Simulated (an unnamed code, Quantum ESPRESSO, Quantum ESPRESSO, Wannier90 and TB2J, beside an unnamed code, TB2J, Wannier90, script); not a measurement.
## free-standing triangular Ru monolayer, spacing 2.904 A: exchange couplings from Wannier functions

How far can couplings from a Wannier model of free-standing triangular Ru monolayer, spacing 2.904 A be trusted?

Program: Quantum ESPRESSO, Wannier90 and TB2J, beside the unnamed code. Level of theory: PBE, plane waves, collinear spins. Results are calculated unless marked as measured.

This account leaves out most program logs.

In doubt: couplings from runs with rigid moments are approximate, which would bear on exchange couplings and what follows from them.

## 1. Set-up

The cell holds 1 atom: 1 Ru. Its edges and angles: a = 2.904 Å, b = 2.904 Å, c = 14.000 Å, α = 90.0°, β = 90.0°, γ = 120.0°. model lattice. Vacuum lies along c.

 

## 2. The magnetic state

Isotropic couplings come from the two spin channels of a collinear state, so this run has no spin–orbit coupling. It also sets the energy scale for the windows.

Starting order: parallel moments.

scf.in

```
&control
  calculation = 'scf', prefix = 'w', outdir = './tmp', pseudo_dir = './pseudo'
/
&system
  ibrav = 0, nat = 1, ntyp = 1
  ecutwfc = 71
  occupations = 'smearing', smearing = 'mp', degauss = 0.009996
  nbnd = 16
  nspin = 2
  starting_magnetization(1) = 0.141
/
&electrons
  conv_thr = 1e-09, mixing_beta = 0.7, mixing_mode = 'plain', electron_maxstep = 100
/
CELL_PARAMETERS angstrom
 2.90400000 0.00000000 0.00000000
 -1.45200000 2.51493800 0.00000000
 0.00000000 0.00000000 14.00000000
ATOMIC_SPECIES
 Ru 1.0 Ru.upf
ATOMIC_POSITIONS crystal
 Ru 0.00000000 0.00000000 0.50000000
K_POINTS automatic
 8 8 1 0 0 0
```

The run is started by

```
$ OMP_NUM_THREADS=1 mpirun -n 2 pw.x -nk 2 -in scf.in > scf.out
```

2 MPI ranks of Arm Neoverse V2, shared host.

Numbers from this step:

```yaml
fermi_energy: -1.095 eV
magnetization: 2.28 μB
absolute_magnetization: 2.28 μB
```

Spin moment in the sphere by atom:

```tsv
atom	spin moment in the sphere (μB)
Ru1	2.04
```

The run ends ferromagnetic, in the typed pattern.

## 3. Non-self-consistent run

This interface needs every point of a uniform mesh, without symmetry, and many empty states for the outer window.

nscf.in

```
&control
  calculation = 'nscf', prefix = 'w', outdir = './tmp', pseudo_dir = './pseudo', verbosity = 'low'
/
&system
  ibrav = 0, nat = 1, ntyp = 1
  ecutwfc = 71
  occupations = 'smearing', smearing = 'mp', degauss = 0.009996
  nbnd = 45
  nspin = 2
  starting_magnetization(1) = 0.141
  nosym = .true., noinv = .true.
/
&electrons
  conv_thr = 1e-09, mixing_beta = 0.7, mixing_mode = 'plain', electron_maxstep = 100, diago_full_acc = .true.
/
CELL_PARAMETERS angstrom
 2.90400000 0.00000000 0.00000000
 -1.45200000 2.51493800 0.00000000
 0.00000000 0.00000000 14.00000000
ATOMIC_SPECIES
 Ru 1.0 Ru.upf
ATOMIC_POSITIONS crystal
 Ru 0.00000000 0.00000000 0.50000000
K_POINTS crystal
25
 0.0000000000 0.0000000000 0.0000000000 0.04000000
 0.0000000000 0.2000000000 0.0000000000 0.04000000
 0.0000000000 0.4000000000 0.0000000000 0.04000000
 ... (the rest of the uniform mesh)
```

The run is started by

```
$ OMP_NUM_THREADS=1 mpirun -n 2 pw.x -nk 2 -in nscf.in > nscf.out
```

## 4. The interface to Wannier90, spin up

Overlaps and projections are written for Wannier90; the same call with spin_component = 'down' serves the other channel.

pw2wan.in

```
&inputpp
  outdir = './tmp', prefix = 'w', seedname = 'w_up'
  write_mmn = .true., write_amn = .true., spin_component = 'up'
/
```

The run is started by

```
$ OMP_NUM_THREADS=1 mpirun -n 2 pw2wannier90.x -in pw2wan.in > pw2wannier90_up.out
```

## 5. Wannier90, spin up

Wannier90 first disentangles the subspace, then fixes the gauge.

w_up.win

```
num_wann = 9
num_bands = 41
exclude_bands = 1-4
dis_win_max = 28.72
dis_froz_max = 1.9
dis_num_iter = 200
dis_conv_tol = 1e-7
dis_mix_ratio = 0.8
num_iter = 100
conv_tol = 1e-6
conv_window = 4
num_print_cycles = 50
guiding_centres = true
write_hr = true
write_xyz = true
begin projections
f=0.000000,0.000000,0.500000:s;p;d
end projections
begin unit_cell_cart
ang
 2.90400000 0.00000000 0.00000000
 -1.45200000 2.51493800 0.00000000
 0.00000000 0.00000000 14.00000000
end unit_cell_cart
begin atoms_frac
Ru 0.00000000 0.00000000 0.50000000
end atoms_frac
mp_grid = 5 5 1
begin kpoints
 0.0000000000 0.0000000000 0.0000000000
 0.0000000000 0.2000000000 0.0000000000
 0.0000000000 0.4000000000 0.0000000000
 ... (the rest of the uniform mesh)
end kpoints
```

The run is started by

```
$ OMP_NUM_THREADS=1 mpirun -n 2 wannier90.x w_up > wannier90_up.out
```

This step gave:

```
gauge-invariant spread : 9.042 Å²
diagonal spread        : 0.001390 Å²
off-diagonal spread    : 4.926 Å²
total spread           : 13.97 Å²
```

Interpolated by postw90 (geninterp) along a path through the zone, the model misses the run's bands near the Fermi energy by 31 meV r.m.s. (264 meV at most).

## 6. Wannier90, spin down

w_dn.win is the same file as w_up.win; the overlaps are those of the other spin channel.

The run is started by

```
$ OMP_NUM_THREADS=1 mpirun -n 2 wannier90.x w_dn > wannier90_dn.out
```

Hardware: 2 MPI ranks.

Read from the output:

```
gauge-invariant spread : 8.788 Å²
diagonal spread        : 0.01215 Å²
off-diagonal spread    : 2.674 Å²
total spread           : 11.47 Å²
```

Interpolated by postw90 (geninterp) along a path through the zone, the model misses the run's bands near the Fermi energy by 27 meV r.m.s. (147 meV at most).

## 7. Couplings by TB2J, mesh 5×5×1

TB2J builds Green's functions from the two spin models and rotates the on-site exchange splitting of each magnetic atom.

The run is started by

```
$ OMP_NUM_THREADS=1 wann2J.py --posfile POSCAR --efermi -1.0950 --kmesh 5 5 1 --elements Ru --prefix_up w_up --prefix_down w_dn --emin -5.7 --nz 60 --rcut 8 --np 1 --output_path TB2J_results > tb2j.out
```

Hardware: 1 MPI rank.

exchange.out, its first lines:

```text
==========================================================================================
Information:
Exchange parameters generated by TB2J 0.9.22
 Input from collinear Wannier90 data.
 Tight binding data from ./.
 Prefix of wannier function files:w_up and w_dn.
Warning: Please check if the noise level of Wannier function Hamiltonian to make sure it is much smaller than the exchange values.

Wannier90 WS interpolation: global ndegen Wigner-Seitz weights (scheme 1).

==========================================================================================
Cell (Angstrom):
2.90400000  0.00000000  0.00000000
-1.45200000  2.51493800  0.00000000
0.00000000  0.00000000  14.00000000

==========================================================================================
Atoms:
(Note: charge and magmoms only count the wannier functions.)
Atom number        x             y             z       w_charge  w_magmom
Ru1             0.00000000    0.00000000    7.00000000    7.6040    2.4756
Total                                                     7.6040    2.4756

==========================================================================================
Orbitals used in decomposition:
The name of the orbitals for the decomposition:
Ru1 : ['orb_1', 'orb_2', 'orb_3', 'orb_4', 'orb_5', 'orb_6', 'orb_7', 'orb_8', 'orb_9']

==========================================================================================
Exchange:
    i      j          R        J_iso(meV)          vector          distance(A)
----------------------------------------------------------------------------------------
   Ru1   Ru1   ( -1,   0,   0) -167.5083   (-2.904,  0.000,  0.000)  2.904
J_iso: -167.5083
Combined J tensor (meV) [J = Jiso*I + DMI_antisymmetric + Jani_symmetric]:
[[-167.508    0.       0.   ]
 [   0.    -167.508    0.   ]
 [   0.       0.    -167.508]]
----------------------------------------------------------------------------------------
   Ru1   Ru1   (  1,   0,   0) -167.5083   ( 2.904,  0.000,  0.000)  2.904
J_iso: -167.5083
Combined J tensor (meV) [J = Jiso*I + DMI_antisymmetric + Jani_symmetric]:
[[-167.508    0.       0.   ]
 [   0.    -167.508    0.   ]
 [   0.       0.    -167.508]]
----------------------------------------------------------------------------------------
   Ru1   Ru1   ( -1,  -1,   0) -126.1002   (-1.452, -2.515,  0.000)  2.904
J_iso: -126.1002
Combined J tensor (meV) [J = Jiso*I + DMI_antisymmetric + Jani_symmetric]:
[[-126.1    0.     0. ]
 [   0.  -126.1    0. ]
 [   0.     0.  -126.1]]
----------------------------------------------------------------------------------------
   Ru1   Ru1   (  0,  -1,   0) -30.8303   ( 1.452, -2.515,  0.000)  2.904
J_iso: -30.8303
Combined J tensor (meV) [J = Jiso*I + DMI_antisymmetric + Jani_symmetric]:
[[-30.83   0.     0.  ]
 [  0.   -30.83   0.  ]
 [  0.     0.   -30.83]]
----------------------------------------------------------------------------------------
```

## 8. Couplings by TB2J, mesh 9×9×1

A finer mesh tests the convergence of the sums.

The run is started by

```
$ OMP_NUM_THREADS=1 wann2J.py --posfile POSCAR --efermi -1.0950 --kmesh 9 9 1 --elements Ru --prefix_up w_up --prefix_down w_dn --emin -5.7 --nz 60 --rcut 8 --np 1 --output_path TB2J_results > tb2j.out
```

From the coarser to the finer mesh the mean of the nearest shell goes from -108 to -104 meV.

## 9. The force theorem without a model

The same theorem can be summed over the plane-wave states with the whole exchange field, which needs no model and serves as the reference.

input.yaml

```yaml
crystal:
  lattice:
    - [2.904, 0.0, 0.0]
    - [-1.452, 2.514938, 0.0]
    - [0.0, 0.0, 14.0]
  atoms:
    - { symbol: Ru, position: [0.0, 0.0, 0.5], spin: 1.5 }
magnetization:
  spin_polarized: true
kpoints:
  mp_grid: { grid: [8, 8, 1] }
scf:
  occupations: { method: fermi_dirac, width: 0.1 }
  max_iter: 120
hamiltonian:
  xc: pbe
output:
  eigenstates:
    nscf_kmesh: { grid: [10, 10, 1] }
    top_band: c24
    exchange_couplings: { magnetic: [{ species: Ru }], moments: rigid }
```

The run is started by

```
$ dft run input.yaml --threads 2 --pin off --max-ram 5120MiB --backend cpu --events-out ev --progress --plain --runs-dir out
```

Run time: 3.7 s. Hardware: 2 threads; peak memory 0.34 GiB; 6.4 s of CPU time.

Both sets by shell (meV; means, or a range where the pairs of a shell differ clearly):

```tsv
pair	distance (Å)	pairs	TB2J	without a model
Ru-Ru	2.904	6	-141 to -52.9	16.2
Ru-Ru	5.030	6	-35.7 to -25.7	-1.26
Ru-Ru	5.808	6	-21.3 to -7.93	-0.956
```

## 10. Outcome

```json
{"J of Ru-Ru at 2.904 Å, TB2J (E = −Σ J e·e, ordered pairs)": "-141 to -52.9 meV", "J of Ru-Ru at 2.904 Å, without a model": "16.2 meV", "r.m.s. difference over the listed pairs": "802 % of the reference"}
```

In words: For the strongest shell of the reference, Ru-Ru at 2.904 Å, TB2J gives -141 to -52.9 meV and the sum without a model 16.2 meV; over all listed pairs the two differ by 802 % of the reference (r.m.s.). Bonds that the symmetry of this state makes equal differ in TB2J by up to 62 % of its largest coupling, so the Wannier model or TB2J's handling of it breaks the symmetry, and the couplings can't be used. TB2J takes the on-site part of the exchange splitting and leaves out spin-dependent hoppings, so its couplings hang on the Wannier functions; known faults of TB2J with misplaced Wannier centres can add to a miss. The reference is free of that choice, but its convergence in the mesh wasn't tested. Potentials (norm-conserving and PAW), meshes and smearings (0.136 and 0.1 eV) differ too, and the largest site moments are 2.04 and 2.01 μB. Both rotate rigid moments at a frozen potential, which can miss size and sign. The typed state was kept; it was not shown to be the lowest, and a real sample may order otherwise.

[Logs and program files are shortened in this print: banners, set-up blocks, solver, clock and traceback lines can be left out without a mark of their own.]

[Logs are printed without paths, hosts, clocks, repeated set-up lines and the standing remarks that a program may print on its own settings, such as how far it seeks lower states.]

[Hosts, paths, dates, database ids (printed as entryN), source tags and the programs' standing remarks are cut or masked in the printed files.]

[Where a cell is said to come from a database of computed structures, the database is the Materials Project.]

[Lattice constants of own cells that a recipe calls measured were typed without a cited source.]

[This study's Quantum ESPRESSO runs used version 7.5.]
